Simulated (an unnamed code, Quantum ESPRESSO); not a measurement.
# Quantum ESPRESSO and the unnamed code on the carriers of NaMgI3 (invented, perovskite type)

How far can the band-edge numbers of NaMgI3 (invented, perovskite type) be trusted? Compute them twice, with different programs.

Calculated with Quantum ESPRESSO 7.5 and the unnamed code; DFT PBE, scalar-relativistic, plane waves, GBRV ultrasoft pseudopotentials, in the first sound run; inputs show where later runs differ.

## Step 1: The starting structure

It takes space group Pm-3m (No. 221, cubic). Conventional cell: a = 5.815 Å, b = 5.815 Å, c = 5.815 Å, α = 90.00°, β = 90.00°, γ = 90.00°. Na has 12 I at 4.11 Å nearest. Mg has 6 I at 2.91 Å nearest. Nearest to I lie 2 Mg at 2.91 Å. Farther neighbours and most contacts between anions are not listed.

## Step 2: Ground state, Quantum ESPRESSO

The self-consistent density of the unstrained cell, on which its band runs build.

scf.in reads:

```
&control
   calculation = 'scf'
   prefix = 'x'
   outdir = './tmp'
   pseudo_dir = './pseudo'
   tprnfor = .true.
   tstress = .true.
/
&system
   ibrav = 0
   nat = 5
   ntyp = 3
   ecutwfc = 45.0
   ecutrho = 270.0
   occupations = 'fixed'
   nbnd = 22
/
&electrons
   conv_thr = 1.0d-12
   mixing_beta = 0.7
   electron_maxstep = 100
/
ATOMIC_SPECIES
 Na     22.9898  Na.upf
 Mg     24.3050  Mg.upf
 I     126.9045  I.upf
CELL_PARAMETERS angstrom
     5.815176115    0.000000000    0.000000000
     0.000000000    5.815176115    0.000000000
     0.000000000    0.000000000    5.815176115
ATOMIC_POSITIONS crystal
 Na     0.000000000   0.000000000   0.000000000
 Mg     0.500000000   0.500000000   0.500000000
 I      0.500000000   0.500000000   0.000000000
 I      0.500000000   0.000000000   0.500000000
 I      0.000000000   0.500000000   0.500000000
K_POINTS automatic
 4 4 4 0 0 0
```

Command:

```console
$ OMP_NUM_THREADS=1 mpirun -n 4 pw.x -nk 4 -in scf.in > scf.out
```

Log:

```text
Program PWSCF v.7.5

     This program is part of the open-source Quantum ESPRESSO suite
     for quantum simulation of materials; please cite
         "P. Giannozzi et al., J. Phys.:Condens. Matter 21 395502 (2009);
         "P. Giannozzi et al., J. Phys.:Condens. Matter 29 465901 (2017);
         "P. Giannozzi et al., J. Chem. Phys. 152 154105 (2020);
     in publications or presentations arising from this work. More details at

     Message from routine setup:
     using ibrav=0 with symmetry is DISCOURAGED, use correct ibrav instead

     G-vector sticks info
     --------------------
     sticks:   dense  smooth     PW     G-vecs:    dense   smooth      PW
     Sum        2593    1741    497                99561    54339    8385

     Using Slab Decomposition

     bravais-lattice index     =            0
     lattice parameter (alat)  =      10.9891  a.u.
     unit-cell volume          =    1327.0437 (a.u.)^3
     number of atoms/cell      =            5
     number of atomic types    =            3
     number of electrons       =        40.00
     number of Kohn-Sham states=           22
     kinetic-energy cutoff     =      45.0000  Ry
     charge density cutoff     =     270.0000  Ry
     scf convergence threshold =      1.0E-12
     mixing beta               =       0.7000
     number of iterations used =            8  plain     mixing
     Exchange-correlation= SLA  PW   PBE  PBE
                           (   1   4   3   4   0   0   0)

     celldm(1)=  10.989090  celldm(2)=   0.000000  celldm(3)=   0.000000
     celldm(4)=   0.000000  celldm(5)=   0.000000  celldm(6)=   0.000000

     crystal axes: (cart. coord. in units of alat)
               a(1) = (   1.000000   0.000000   0.000000 )
               a(2) = (   0.000000   1.000000   0.000000 )
               a(3) = (   0.000000   0.000000   1.000000 )

     reciprocal axes: (cart. coord. in units 2 pi/alat)
               b(1) = (  1.000000  0.000000  0.000000 )
               b(2) = (  0.000000  1.000000  0.000000 )
               b(3) = (  0.000000  0.000000  1.000000 )

     PseudoPot. # 1 for Na read from file:
     ./pseudo/Na.upf
     Pseudo is Ultrasoft, Zval =  9.0
     Using radial grid of  819 points,  5 beta functions with:
                l(1) =   0
                l(2) =   0
                l(3) =   1
                l(4) =   1
                l(5) =   2
     Q(r) pseudized with  8 coefficients,  rinner =    1.250   1.250   1.250
                                                       1.250   1.250

     PseudoPot. # 2 for Mg read from file:
     ./pseudo/Mg.upf
     Pseudo is Ultrasoft, Zval = 10.0
     Using radial grid of  821 points,  7 beta functions with:
                l(1) =   0
                l(2) =   0
                l(3) =   0
                l(4) =   1
                l(5) =   1
                l(6) =   2
                l(7) =   2
     Q(r) pseudized with  8 coefficients,  rinner =    1.200   1.200   1.200
                                                       1.200   1.200

     PseudoPot. # 3 for I  read from file:
     ./pseudo/I.upf
     Pseudo is Ultrasoft + core correction, Zval =  7.0
     Using radial grid of  893 points,  6 beta functions with:
                l(1) =   0
                l(2) =   0
                l(3) =   1
                l(4) =   1
                l(5) =   2
                l(6) =   2
     Q(r) pseudized with  8 coefficients,  rinner =    1.500   1.500   1.500
                                                       1.500   1.500

     atomic species   valence    mass     pseudopotential
     Na                9.00    22.98980     Na( 1.00)
     Mg               10.00    24.30500     Mg( 1.00)
     I                 7.00   126.90450     I ( 1.00)

     48 Sym. Ops., with inversion, found

   Cartesian axes

     site n.     atom                  positions (alat units)
         1        Na     tau(   1) = (   0.0000000   0.0000000   0.0000000  )
         2        Mg     tau(   2) = (   0.5000000   0.5000000   0.5000000  )
         3        I      tau(   3) = (   0.5000000   0.5000000   0.0000000  )
         4        I      tau(   4) = (   0.5000000   0.0000000   0.5000000  )
         5        I      tau(   5) = (   0.0000000   0.5000000   0.5000000  )

     number of k points=    10
                       cart. coord. in units 2pi/alat
        k(    1) = (   0.0000000   0.0000000   0.0000000), wk =   0.0312500
        k(    2) = (   0.0000000   0.0000000   0.2500000), wk =   0.1875000
        k(    3) = (   0.0000000   0.0000000  -0.5000000), wk =   0.0937500
        k(    4) = (   0.0000000   0.2500000   0.2500000), wk =   0.3750000
        k(    5) = (   0.0000000   0.2500000  -0.5000000), wk =   0.3750000
        k(    6) = (   0.0000000  -0.5000000  -0.5000000), wk =   0.0937500
        k(    7) = (   0.2500000   0.2500000   0.2500000), wk =   0.2500000
        k(    8) = (   0.2500000   0.2500000  -0.5000000), wk =   0.3750000
        k(    9) = (   0.2500000  -0.5000000  -0.5000000), wk =   0.1875000
        k(   10) = (  -0.5000000  -0.5000000  -0.5000000), wk =   0.0312500

     Dense  grid:    99561 G-vectors     FFT dimensions: (  60,  60,  60)

     Smooth grid:    54339 G-vectors     FFT dimensions: (  48,  48,  48)

     Check: negative core charge=   -0.000002

     Initial potential from superposition of free atoms

     starting charge      39.6932, renormalised to      40.0000
     Starting wfcs are   22 randomized atomic wfcs

     per-process dynamical memory:    73.9 Mb

     Self-consistent Calculation

     iteration #  1     ecut=    45.00 Ry     beta= 0.70
     Davidson diagonalization with overlap
     ethr =  1.00E-02,  avg # of iterations =  2.6

     Threshold (ethr) on eigenvalues was too large:
     Diagonalizing with lowered threshold

     Davidson diagonalization with overlap
     ethr =  3.89E-04,  avg # of iterations =  1.9

     total energy              =    -417.93526675 Ry
     estimated scf accuracy    <       0.14172545 Ry

     iteration #  2     ecut=    45.00 Ry     beta= 0.70
     Davidson diagonalization with overlap
     ethr =  3.54E-04,  avg # of iterations =  2.0

     total energy              =    -417.96782536 Ry
     estimated scf accuracy    <       0.01477325 Ry

     iteration #  3     ecut=    45.00 Ry     beta= 0.70
     Davidson diagonalization with overlap
     ethr =  3.69E-05,  avg # of iterations =  2.7

     total energy              =    -417.96972023 Ry
     estimated scf accuracy    <       0.00057804 Ry

     iteration #  4     ecut=    45.00 Ry     beta= 0.70
     Davidson diagonalization with overlap
     ethr =  1.45E-06,  avg # of iterations =  4.7

     total energy              =    -417.96982449 Ry
     estimated scf accuracy    <       0.00005267 Ry

     iteration #  5     ecut=    45.00 Ry     beta= 0.70
     Davidson diagonalization with overlap
     ethr =  1.32E-07,  avg # of iterations =  3.4

     total energy              =    -417.96984036 Ry
     estimated scf accuracy    <       0.00000085 Ry

     iteration #  6     ecut=    45.00 Ry     beta= 0.70
     Davidson diagonalization with overlap
     ethr =  2.13E-09,  avg # of iterations =  7.0

     total energy              =    -417.96984195 Ry
     estimated scf accuracy    <       0.00000107 Ry

     iteration #  7     ecut=    45.00 Ry     beta= 0.70
     Davidson diagonalization with overlap
     ethr =  2.13E-09,  avg # of iterations =  2.0

     total energy              =    -417.96984210 Ry
     estimated scf accuracy    <       0.00000002 Ry

     iteration #  8     ecut=    45.00 Ry     beta= 0.70
     Davidson diagonalization with overlap
     ethr =  6.23E-11,  avg # of iterations =  3.8

     total energy              =    -417.96984212 Ry
     estimated scf accuracy    <          3.8E-09 Ry

     iteration #  9     ecut=    45.00 Ry     beta= 0.70
     Davidson diagonalization with overlap
     ethr =  9.54E-12,  avg # of iterations =  3.2

     total energy              =    -417.96984212 Ry
     estimated scf accuracy    <          1.7E-11 Ry

     iteration # 10     ecut=    45.00 Ry     beta= 0.70
     Davidson diagonalization with overlap
     ethr =  1.00E-13,  avg # of iterations =  7.7

     total energy              =    -417.96984212 Ry
     estimated scf accuracy    <          3.3E-12 Ry

     iteration # 11     ecut=    45.00 Ry     beta= 0.70
     Davidson diagonalization with overlap
     ethr =  1.00E-13,  avg # of iterations =  1.0

     End of self-consistent calculation

          k = 0.0000 0.0000 0.0000 (  6763 PWs)   bands (ev):

   -73.7862 -50.4372 -40.5476 -40.5476 -40.5476 -22.3356 -22.3356 -22.3356
    -9.7858  -8.9661  -8.9661  -0.9235  -0.9235  -0.9235   1.3506   1.3506
     1.3506   1.6530   1.6530   1.6530   3.3684   4.6017

          k = 0.0000 0.0000 0.2500 (  6807 PWs)   bands (ev):

   -73.7862 -50.4372 -40.5476 -40.5476 -40.5476 -22.3356 -22.3356 -22.3356
    -9.6916  -9.0755  -8.9629  -0.8317  -0.8032  -0.8032   0.9520   1.1511
     1.1511   1.2363   1.5661   1.5661   4.2154   5.3358

          k = 0.0000 0.0000-0.5000 (  6816 PWs)   bands (ev):

   -73.7862 -50.4372 -40.5476 -40.5476 -40.5476 -22.3356 -22.3356 -22.3356
    -9.5394  -9.2429  -8.9597  -0.6546  -0.6498  -0.6498   0.3662   0.8675
     0.8675   1.1302   1.5502   1.5502   5.5514   5.9561

          k = 0.0000 0.2500 0.2500 (  6767 PWs)   bands (ev):

   -73.7862 -50.4372 -40.5476 -40.5476 -40.5476 -22.3356 -22.3356 -22.3356
    -9.6031  -9.1039  -9.0251  -1.2943  -0.6771  -0.1598   0.3150   1.0382
     1.1125   1.3215   1.3587   1.7433   4.7529   5.7883

          k = 0.0000 0.2500-0.5000 (  6754 PWs)   bands (ev):

   -73.7862 -50.4372 -40.5476 -40.5476 -40.5476 -22.3356 -22.3356 -22.3356
    -9.4545  -9.2370  -9.0428  -1.4435  -0.5129  -0.0448   0.2973   0.7623
     0.8866   1.2445   1.3598   1.7809   5.9717   6.0300

          k = 0.0000-0.5000-0.5000 (  6784 PWs)   bands (ev):

   -73.7862 -50.4372 -40.5476 -40.5476 -40.5476 -22.3356 -22.3356 -22.3356
    -9.2646  -9.2311  -9.2311  -1.7362  -0.3261  -0.3106   0.7760   0.7760
     0.9061   0.9061   1.1632   2.1755   6.0631   7.2807

          k = 0.2500 0.2500 0.2500 (  6746 PWs)   bands (ev):

   -73.7862 -50.4372 -40.5476 -40.5476 -40.5476 -22.3356 -22.3356 -22.3356
    -9.5241  -9.0994  -9.0994  -1.7492  -0.0795  -0.0795   0.2228   0.5892
     0.5892   1.7314   1.7620   1.7620   5.1129   5.8248

          k = 0.2500 0.2500-0.5000 (  6754 PWs)   bands (ev):

   -73.7862 -50.4372 -40.5476 -40.5476 -40.5476 -22.3356 -22.3356 -22.3356
    -9.3878  -9.2313  -9.0950  -1.9869  -0.0642   0.1232   0.1822   0.2144
     0.9083   1.6253   1.7635   1.8691   5.6076   6.1724

          k = 0.2500-0.5000-0.5000 (  6784 PWs)   bands (ev):

   -73.7862 -50.4372 -40.5476 -40.5476 -40.5476 -22.3356 -22.3356 -22.3356
    -9.2426  -9.2256  -9.2256  -2.2973  -0.2657   0.0723   0.0723   0.5028
     1.1706   1.7455   1.7455   2.1824   5.2635   7.0861

          k =-0.5000-0.5000-0.5000 (  6776 PWs)   bands (ev):

   -73.7862 -50.4372 -40.5476 -40.5476 -40.5476 -22.3356 -22.3356 -22.3356
    -9.2202  -9.2202  -9.2202  -2.6470  -0.2186  -0.2186  -0.2186   1.1780
     1.1780   2.1895   2.1895   2.1895   4.8052   6.6173

     highest occupied, lowest unoccupied level (ev):     2.1895    3.3684

!    total energy              =    -417.96984212 Ry
     estimated scf accuracy    <          8.5E-13 Ry

     The total energy is the sum of the following terms:
     one-electron contribution =    -221.34876028 Ry
     hartree contribution      =     117.03205211 Ry
     xc contribution           =    -176.54186683 Ry
     ewald contribution        =    -137.11126713 Ry

     convergence has been achieved in  11 iterations

     Forces acting on atoms (cartesian axes, Ry/au):

     atom    1 type  1   force =     0.00000000    0.00000000    0.00000000
     atom    2 type  2   force =     0.00000000    0.00000000    0.00000000
     atom    3 type  3   force =     0.00000000    0.00000000    0.00000000
     atom    4 type  3   force =     0.00000000    0.00000000    0.00000000
     atom    5 type  3   force =     0.00000000    0.00000000    0.00000000

     Total force =     0.000000     Total SCF correction =     0.000000

     Computing stress (Cartesian axis) and pressure

          total   stress  (Ry/bohr**3)                   (kbar)     P=        0.00
   0.00000002   0.00000000   0.00000000            0.00        0.00        0.00
   0.00000000   0.00000002   0.00000000            0.00        0.00        0.00
   0.00000000   0.00000000   0.00000002            0.00        0.00        0.00

     Writing all to output data dir ./tmp/x.save/ :
     XML data file, charge density, pseudopotentials, collected wavefunctions

   JOB DONE.
```

Wall time 28 s (4 MPI ranks of Intel Xeon Platinum 8488C (Sapphire Rapids), shared host); peak memory 0.2 GiB; 1.8 min of CPU time.

This step gave:

- free energy: -5686.7694 eV
- energy per atom: -1137.3539 eV
- volume per atom: 39.33 Å³
- pressure: 0 GPa
- gap on the ground-state mesh: 1.179 eV

At this level the gap is 1.18 eV on the k-mesh of the self-consistent run, which can miss the band edges.

(Continued in part 2 of 5.)

[Launcher and loader lines and one remark on files are left out of these logs.]

[Logs are printed without paths, hosts, clocks, repeated set-up lines and the standing remarks that a program may print on its own settings, such as how far it seeks lower states.]

[Hosts, paths, dates, database ids (printed as entryN), source tags and the programs' standing remarks are cut or masked in the printed files.]
